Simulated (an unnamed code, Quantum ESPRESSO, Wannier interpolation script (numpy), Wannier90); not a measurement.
## Is honeycomb sheet of SbBi topological?

Aim: the topological invariants of the filled bands of honeycomb sheet of SbBi with spin–orbit coupling.

Main program and level: unnamed code; PBE, plane waves, spinors with spin–orbit coupling.

Most raw output is cut from this account.

### 1. The starting structure

The cell holds 2 atoms: 1 Sb and 1 Bi. Its edges and angles: a = 4.339 Å, b = 4.339 Å, c = 14.400 Å, α = 90.0°, β = 90.0°, γ = 120.0°. own sheet built from covalent radii, 13 A of vacuum; start for a relaxation. Vacuum lies along c.

 

### 2. Coarse relaxation

The built sheet is only a guess, so atoms and in-plane cell are relaxed first, cheaply: no spin–orbit coupling and a coarse mesh. The height of the cell is held.

Contents of input.yaml:

```yaml
crystal:
  lattice:
    - [4.339435, 0.0, 0.0]
    - [-2.169718, 3.758061, 0.0]
    - [0.0, 0.0, 14.4]
  atoms:
    - { symbol: Sb, position: [0.33333333, 0.66666667, 0.54861111] }
    - { symbol: Bi, position: [0.66666667, 0.33333333, 0.45138889] }
kpoints:
  mp_grid: { grid: [5, 5, 1] }
scf:
  occupations: { method: fermi_dirac, width: 0.05 }
  max_iter: 100
hamiltonian:
  xc: pbe
relax:
  adjacent_minimum: "off"
  f_tol: 0.05
  max_steps: 40
  cell: { fix: [c, alpha, beta] }
```

On the command line:

```sh
> dft run input.yaml --threads 4 --pin off --max-ram 10240MiB --backend cpu --events-out ev --progress --plain --runs-dir out
```

The job ended after 3 s (4 threads of Intel Xeon Platinum 8488C (Sapphire Rapids), shared host; peak memory 0.54 GiB).

The steps of the relaxation:

| step | energy less that of the first step (eV) | largest force component (eV/Å) | pressure (GPa) | volume (Å³) |
| --- | --- | --- | --- | --- |
| 1 | 0.0000 | 1.8450 | 1.25 | 234.83 |
| 2 | -0.1416 | 1.0732 | -1.05 | 235.00 |
| 3 | -0.2312 | 0.0781 | -0.25 | 232.26 |
| 4 | -0.2363 | 0.0394 | -0.05 | 228.67 |
| 5 | -0.2374 | 0.0102 | 0.01 | 226.42 |
| 6* | -0.2369 | 0.0102 | 0.01 | 226.42 |

Relaxation steps marked * repeat the geometry before them on a plane-wave basis chosen anew for their cell, so energy and pressure can jump there.

Forces are held to the 6 operations that the run works with; a distortion that breaks them can't arise in this run.

| cell as run | before | after | change |
| --- | --- | --- | --- |
| a (Å) | 4.339 | 4.261 | -1.8 % |
| b (Å) | 4.339 | 4.261 | -1.8 % |

The atoms that moved most (Å, along periodic axes as changes of fractional coordinates times the final cell, across vacuum about the mean position):

| atom | dx | dy | dz | length |
| --- | --- | --- | --- | --- |
| Sb1 | 0.000 | 0.000 | 0.133 | 0.133 |
| Bi2 | 0.000 | 0.000 | -0.133 | 0.133 |

Final coordinates:

```cif
data_structure
_symmetry_space_group_name_H-M 'P 1'
_symmetry_Int_Tables_number 1
_cell_length_a 4.2610
_cell_length_b 4.2610
_cell_length_c 14.4000
_cell_angle_alpha 90.000
_cell_angle_beta 90.000
_cell_angle_gamma 120.000
_cell_volume 226.42
loop_
_atom_site_label
_atom_site_type_symbol
_atom_site_fract_x
_atom_site_fract_y
_atom_site_fract_z
_atom_site_occupancy
Sb1 Sb 0.33333 0.66667 0.55786 1
Bi2 Bi 0.66667 0.33333 0.44214 1
```

### 3. Relaxation

A finer mesh and a tighter force limit carry the relaxation on; a new start also renews the basis for the changed cell.

Contents of input.yaml:

```yaml
crystal:
  lattice:
    - [4.2610307175, 2.835e-07, 0.0]
    - [-2.1305156043, 3.690160706, 0.0]
    - [0.0, 0.0, 14.4]
  atoms:
    - { symbol: Sb, position: [0.3333333333, 0.6666666667, 0.5578574311] }
    - { symbol: Bi, position: [0.6666666667, 0.3333333333, 0.4421425689] }
kpoints:
  mp_grid: { grid: [7, 7, 1] }
scf:
  occupations: { method: fermi_dirac, width: 0.05 }
  max_iter: 100
hamiltonian:
  xc: pbe
relax:
  adjacent_minimum: "off"
  f_tol: 0.01
  max_steps: 60
  cell: { fix: [c, alpha, beta] }
```

Elapsed: 3 s, on 4 threads; peak memory 0.54 GiB; 10 s of CPU time.

The steps of the relaxation:

| step | energy less that of the first step (eV) | largest force component (eV/Å) | pressure (GPa) | volume (Å³) |
| --- | --- | --- | --- | --- |
| 1 | 0.0000 | 0.0268 | -0.04 | 226.42 |
| 2 | -0.0003 | 0.0788 | -0.07 | 224.83 |
| 3 | -0.0006 | 0.0193 | -0.03 | 225.04 |
| 4 | -0.0007 | 0.0017 | -0.01 | 224.75 |
| 5* | -0.0006 | 0.0017 | -0.01 | 224.75 |

Relaxation steps marked * repeat the geometry before them on a plane-wave basis chosen anew for their cell, so energy and pressure can jump there.

Forces are held to the 6 operations that the run works with; a distortion that breaks them can't arise in this run.

| cell as run | before | after | change |
| --- | --- | --- | --- |
| a (Å) | 4.261 | 4.245 | -0.4 % |
| b (Å) | 4.261 | 4.245 | -0.4 % |

Final coordinates:

```xyz
2
Lattice="4.2453 0.0000 0.0000 -2.1226 3.6765 0.0000 0.0000 0.0000 14.4000" Properties=species:S:1:pos:R:3
Sb    0.0000    2.4510    8.0379
Bi    2.1226    1.2255    6.3621
```

### 4. The state with spin–orbit coupling, the unnamed code

Spin–orbit coupling can change the order of the bands, so the run uses two-component states.

Contents of input.yaml:

```yaml
crystal:
  lattice:
    - [4.2452508542, 2.825e-07, 0.0]
    - [-2.1226256717, 3.676494944, 0.0]
    - [0.0, 0.0, 14.4]
  atoms:
    - { symbol: Sb, position: [0.3333333333, 0.6666666667, 0.5581881114] }
    - { symbol: Bi, position: [0.6666666667, 0.3333333333, 0.4418118886] }
kpoints:
  mp_grid: { grid: [6, 6, 1] }
  band_path:
    path:
      - [0.0, 0.0, 0.0]
      - [0.5, 0.0, 0.0]
      - [0.3333333333, 0.3333333333, 0.0]
      - [0.0, 0.0, 0.0]
    npoints: 15
scf:
  occupations: { method: fermi_dirac, width: 0.05 }
  n_extra_bands: 8
  max_iter: 120
hamiltonian:
  xc: pbe
magnetization:
  noncollinear: true
  spin_orbit: true
output:
  write_bands: true
  eigenvalues: true
checkpoint:
  write: ck
```

Wall time 10 s (4 threads); peak memory 1 GiB; 39 s of CPU time.

Read from the output:

```
Fermi energy                      : 0.2234 eV
gap, the smaller of mesh and path : 0.38 eV
```

The run, held to time reversal, converged; its Fermi energy lies at 0.22 eV on this program's zero.

### 5. Topological invariants

The run restarts from the converged density, follows the filled states over planes of the zone, and reads parities where the symmetry of the state allows it.

input.yaml, the sections that differ from step 4:

```yaml
kpoints:
  mp_grid: { grid: [6, 6, 1] }
checkpoint:
  read: ck
output:
  topological_invariants: true
# crystal, scf, hamiltonian, magnetization: as in step 4
```

Run time: 8.7 s. Hardware: 4 threads; peak memory 1.1 GiB; 33 s of CPU time.

Planes of the zone:

| normal | place | result |
| --- | --- | --- |
| b3 | centre | ν = 0 |

The Z₂ index is 0: no edge states are protected by time reversal.

### 6. Results

```json
{"direct gap between filled and empty bands": "open", "Z₂ index of the sheet": "0"}
```

The Z₂ index is 0: no edge states are protected by time reversal.

[Logs and program files are shortened in this print: banners, set-up blocks, solver, clock and traceback lines can be left out without a mark of their own.]

[Logs are printed without paths, hosts, clocks, repeated set-up lines and the standing remarks that a program may print on its own settings, such as how far it seeks lower states.]

[Hosts, paths, dates, database ids (printed as entryN), source tags and the programs' standing remarks are cut or masked in the printed files.]

[Where a cell is said to come from a database of computed structures, the database is the Materials Project.]

[Lattice constants of own cells that a recipe calls measured were typed without a cited source.]

[This study's Quantum ESPRESSO runs used version 7.5.]
